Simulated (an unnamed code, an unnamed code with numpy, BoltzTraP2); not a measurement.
# KNaBr2 (invented, CuAu-ordered zincblende type): band edges, effective masses and transport, part 2 of 3

Aim: where do the bands of KNaBr2 (invented, CuAu-ordered zincblende type) have their extrema, how heavy are electrons and holes, and what Seebeck coefficient follows?

unnamed code; DFT PBE, scalar-relativistic, plane waves, PAW.

So far, gap on the ground-state mesh (eV): step 2 (a first look on a coarse mesh) 4.23; step 4 (relaxation) 4.11; step 5 (tighter thresholds) 4.10; step 6 (bands over the whole zone) 4.10; step 9 (effective masses) 4.10.

**10. Boltzmann transport at constant relaxation time**

The bands are interpolated by star functions and summed on a fine mesh. With rigid bands and one relaxation time τ, the Seebeck coefficient is free of τ and the conductivities scale with it.

This step: DFT PBE, scalar-relativistic, plane waves, PAW (unnamed code with numpy post-processing).

This step gave:

| Property | Result |
| --- | --- |
| hole density-of-states mass at 300 K | 39.3 m_e, all valleys |
| electron density-of-states mass at 300 K | 0.484 m_e, all valleys; rough where light |
| gap used | 4.101 eV |

Rigid bands, constant relaxation time; rows that the mesh does not resolve are left out; y agrees with x. Transport, by row, the first 40 of 48 rows:

```
T (K)  doping (cm^-3, + holes)  mu - E_VBM (eV)  S x (uV/K)  S z (uV/K)  sigma/tau x (1/(Ω m s))  sigma/tau z (1/(Ω m s))  kappa_e/tau x (W/(m K s))  kappa_e/tau z (W/(m K s))  S² sigma/tau x (W/(m K² s))  S² sigma/tau z (W/(m K² s))  R_H, B along z (cm³/C)  Lorenz number (1e-8 V²/K²)  conductivity mass (m_e)  minority/majority carriers  mean S with tau ~ 1/DOS (uV/K)
  300                 -1.00e21            4.788       -16.1       -18.8                  4.71e19                  4.57e19                    3.42e14                    3.37e14                      1.23e10                      1.61e10                -0.00624                        2.43                    0.604                    2.20e-80                            -9.6
  300                 -3.00e20            4.435       -31.4       -27.6                  1.62e19                  1.64e19                    1.16e14                    1.17e14                      1.59e10                      1.25e10                 -0.0208                        2.39                    0.521                    6.40e-74                           -13.7
  300                 -1.00e20            4.262       -62.4       -63.2                  5.79e18                  6.10e18                    3.95e13                    4.10e13                      2.25e10                      2.44e10                 -0.0624                        2.26                    0.478                    1.50e-70                           -40.1
  300                 -3.00e19            4.165      -126.1      -130.9                  1.78e18                  1.81e18                    1.09e13                    1.11e13                      2.84e10                      3.09e10                  -0.208                        2.04                    0.472                    2.20e-68                           -97.3
  300                 -1.00e19            4.116      -205.9      -212.3                  5.98e17                  5.88e17                    3.42e12                    3.42e12                      2.54e10                      2.65e10                  -0.624                        1.92                    0.474                    4.40e-67                          -170.9
  300                 -3.00e18            4.077        -304      -310.9                  1.80e17                  1.74e17                    9.94e11                    9.87e11                      1.66e10                      1.68e10                   -2.08                        1.86                    0.475                    6.50e-66                          -265.4
  300                 -1.00e18            4.047        -397      -404.1                  6.00e16                  5.78e16                    3.28e11                    3.25e11                       9.45e9                       9.43e9                   -6.24                        1.84                    0.476                    6.40e-65                          -357.1
  300                 -1.00e17            3.986      -594.6      -601.8                  6.00e15                  5.77e15                    3.26e10                    3.23e10                       2.12e9                       2.09e9                   -62.4                        1.83                    0.476                    6.70e-63                          -554.2
  300                  1.00e17           0.2852        1118        1112                  9.57e13                  8.95e13                     3.66e8                     2.67e8                       1.20e8                       1.11e8                   -18.1                        1.19                     30.1                    6.70e-63                               -
  300                  1.00e18           0.2257       919.8       913.9                  9.57e14                  8.95e14                     3.66e9                     2.67e9                       8.10e8                       7.47e8                   -1.81                        1.19                     30.1                    6.70e-65                             964
  300                  3.00e18           0.1973       825.1       819.2                  2.87e15                  2.68e15                    1.10e10                     8.02e9                       1.96e9                       1.80e9                  -0.604                        1.19                     30.1                    7.40e-66                           869.4
  300                  1.00e19           0.1662       721.4       715.4                  9.57e15                  8.95e15                    3.66e10                    2.68e10                       4.98e9                       4.58e9                  -0.182                        1.19                     30.1                    6.70e-67                           765.6
  300                  3.00e19           0.1377       626.7       620.7                  2.87e16                  2.68e16                    1.10e11                    8.03e10                      1.13e10                      1.03e10                 -0.0608                        1.19                     30.1                    7.40e-68                           670.9
  300                  1.00e20           0.1065       522.9       516.9                  9.57e16                  8.95e16                    3.66e11                    2.68e11                      2.62e10                      2.39e10                 -0.0186                        1.19                     30.1                    6.60e-69                             567
  300                  3.00e20           0.0776       428.2       421.8                  2.87e17                  2.68e17                    1.10e12                    8.08e11                      5.26e10                      4.78e10                 -0.0065                        1.19                     30.1                    7.30e-70                           471.8
  300                  1.00e21            0.045         324       316.6                  9.56e17                  8.96e17                    3.72e12                    2.74e12                      1.00e11                      8.99e10                -0.00227                        1.21                     30.1                    6.20e-71                           366.4
  600                 -1.00e21            4.785       -31.4       -37.2                  4.69e19                  4.60e19                    6.69e14                    6.73e14                      4.62e10                      6.37e10                -0.00625                         2.4                    0.605                    6.60e-40                           -18.2
  600                 -3.00e20            4.428       -62.5         -57                  1.60e19                  1.60e19                    2.21e14                    2.19e14                      6.24e10                      5.21e10                 -0.0208                        2.29                    0.528                    2.20e-36                           -31.5
  600                 -1.00e20            4.249      -115.3      -114.1                  5.69e18                  5.94e18                    7.13e13                    7.13e13                      7.56e10                      7.72e10                 -0.0625                        2.06                    0.488                    2.10e-34                           -79.9
  600                 -3.00e19            4.136      -199.5      -201.9                  1.75e18                  1.80e18                    2.01e13                    2.00e13                      6.96e10                      7.33e10                  -0.208                        1.89                    0.479                    6.20e-33                          -160.7
  600                 -1.00e19            4.064      -288.1      -291.8                  5.87e17                  5.97e17                    6.50e12                    6.46e12                      4.87e10                      5.08e10                  -0.625                        1.83                    0.477                    7.50e-32                          -247.3
  600                 -3.00e18            3.997      -389.7      -393.8                  1.76e17                  1.79e17                    1.93e12                    1.91e12                      2.68e10                      2.77e10                   -2.08                        1.81                    0.477                    9.20e-31                          -347.9
  600                 -1.00e18            3.938      -483.8        -488                  5.88e16                  5.95e16                    6.39e11                    6.34e11                      1.38e10                      1.42e10                   -6.25                         1.8                    0.477                    8.60e-30                          -441.7
  600                 -1.00e17            3.818      -681.9      -686.2                  5.88e15                  5.95e15                    6.38e10                    6.33e10                       2.74e9                       2.80e9                   -62.5                         1.8                    0.477                    8.70e-28                          -639.7
  600                  1.00e17           0.5969        1147        1128                  1.04e14                  8.76e13                     6.88e8                     4.31e8                       1.37e8                       1.11e8                   -15.4                        1.02                     28.6                    8.70e-28                               -
  600                  1.00e18           0.4778       948.4       929.6                  1.04e15                  8.76e14                     6.88e9                     4.31e9                       9.36e8                       7.57e8                   -1.54                        1.02                     28.6                    8.70e-30                           958.7
  600                  3.00e18            0.421       853.7       834.9                  3.12e15                  2.63e15                    2.06e10                    1.29e10                       2.27e9                       1.83e9                  -0.514                        1.02                     28.6                    9.70e-31                             864
  600                  1.00e19           0.3587         750       731.2                  1.04e16                  8.76e15                    6.88e10                    4.31e10                       5.85e9                       4.68e9                  -0.154                        1.02                     28.6                    8.70e-32                           760.2
  600                  3.00e19           0.3019       655.3       636.5                  3.12e16                  2.63e16                    2.07e11                    1.29e11                      1.34e10                      1.06e10                 -0.0514                        1.02                     28.6                    9.70e-33                           665.5
  600                  1.00e20           0.2394       551.4       532.6                  1.04e17                  8.76e16                    6.90e11                    4.32e11                      3.16e10                      2.48e10                 -0.0154                        1.02                     28.6                    8.70e-34                           561.6
  600                  3.00e20            0.182       456.5       437.5                  3.12e17                  2.63e17                    2.08e12                    1.30e12                      6.51e10                      5.03e10                -0.00513                        1.02                     28.6                    9.50e-35                           466.4
  600                  1.00e21           0.1176       351.7       332.4                  1.04e18                  8.74e17                    7.02e12                    4.40e12                      1.29e11                      9.66e10                -0.00152                        1.04                     28.5                    8.20e-36                           360.8
  900                 -1.00e21            4.779       -46.2       -53.5                  4.65e19                  4.62e19                    9.66e14                    9.89e14                      9.95e10                      1.32e11                -0.00625                        2.33                    0.607                    2.30e-26                           -25.9
  900                 -3.00e20            4.415       -91.4       -86.5                  1.58e19                  1.57e19                    3.11e14                    3.13e14                      1.32e11                      1.17e11                 -0.0209                         2.2                    0.537                    8.50e-24                           -51.8
  900                 -1.00e20            4.226      -156.8      -153.5                  5.57e18                  5.73e18                    1.00e14                    9.91e13                      1.37e11                      1.35e11                 -0.0626                        1.98                    0.501                    2.90e-22                          -113.2
  900                 -3.00e19            4.091      -248.3      -247.4                  1.71e18                  1.75e18                    2.89e13                    2.84e13                      1.05e11                      1.07e11                  -0.209                        1.85                    0.491                    5.60e-21                            -203
  900                 -1.00e19            3.993      -339.4      -339.3                  5.72e17                  5.86e17                    9.49e12                    9.29e12                      6.59e10                      6.75e10                  -0.625                        1.81                    0.488                    5.90e-20                          -293.2
  900                 -3.00e18            3.895      -441.8      -442.1                  1.72e17                  1.76e17                    2.83e12                    2.77e12                      3.36e10                      3.44e10                   -2.08                         1.8                    0.488                    6.90e-19                          -395.4
  900                 -1.00e18            3.809      -536.1      -536.5                  5.74e16                  5.87e16                    9.42e11                    9.20e11                      1.65e10                      1.69e10                   -6.25                         1.8                    0.487                    6.30e-18                          -489.6
  900                 -1.00e17             3.63      -734.4      -734.8                  5.74e15                  5.87e15                    9.41e10                    9.19e10                       3.10e9                       3.17e9                   -62.5                        1.79                    0.487                    6.40e-16                          -687.8
```

Mean of the diagonal. Seebeck coefficient against p-type doping:

```
p-type doping (cm^-3)  300 K (μV/K)  600 K (μV/K)  900 K (μV/K)
               1.0e17          1116          1141          1151
               1.0e18           918           942           953
               3.0e18           823           848           858
               1.0e19           719           744           754
               3.0e19           625           649           660
               1.0e20           521           545           556
               3.0e20           426           450           461
               1.0e21           322           345           356
```

The density of states has structure finer than the step of the table below, so its rows give means over 0.2 eV, whole bins alone (the curve runs from -1.5 to 5.58 eV). Peaks (eV: height): -0.18: 22.3, -0.02: 51.2.

Density of states against energy, zero at the valence-band maximum; means over each step:

```
energy (eV)  density of states (states/eV/cell)
       -1.2                                   0
       -1.0                               0.109
       -0.8                                6.60
       -0.6                                10.1
       -0.4                                10.2
       -0.2                                18.2
        0.0                                14.8
        0.2                                   0
        0.4                                   0
        0.6                                   0
        0.8                                   0
        1.0                                   0
        1.2                                   0
        1.4                                   0
        1.6                                   0
        1.8                                   0
        2.0                                   0
        2.2                                   0
        2.4                                   0
        2.6                                   0
        2.8                                   0
        3.0                                   0
        3.2                                   0
        3.4                                   0
        3.6                                   0
        3.8                                   0
        4.0                             0.00170
        4.2                               0.112
        4.4                               0.228
        4.6                               0.339
        4.8                               0.438
        5.0                               0.525
        5.2                               0.641
        5.4                               0.856
```

Settings: bands on 12×12×8 points, 926 star functions (5 a point), sums on 70×70×50; no shift of the gap.

The thermal density-of-states mass of electrons, 0.48 mₑ, agrees with 0.46 mₑ from the curvature and the valley count.

Wall times in the study that this comes from, which may hold more runs than are used here (unnamed code, PBE, KNaBr2, 4 atoms, cutoff 420 eV), all on 2 threads of Arm Neoverse V2, shared host:

| run | k-mesh | dense mesh | runs | wall time |
| --- | --- | --- | --- | --- |
| SCF | 4×4×4 | – | 1 | 2.3 s |
| cell relaxation | 4×4×4 | – | 1 | 11 s |
| cell relaxation | 6×6×4 | – | 2 | 15 to 19 s each |
| SCF, dense-mesh levels and bands, from a saved state | 6×6×4 | 12×12×8 | 1 | 34 s |
| SCF and states at listed k-points, from a saved state | 6×6×4 | – | 3 | 8.3 to 32 s each |

[end of part 2 of 3]

[Launcher and loader lines and one remark on files are left out of these logs.]

[Logs are printed without paths, hosts, clocks, repeated set-up lines and the standing remarks that a program may print on its own settings, such as how far it seeks lower states.]

[Hosts, paths, dates, database ids (printed as entryN), source tags and the programs' standing remarks are cut or masked in the printed files.]
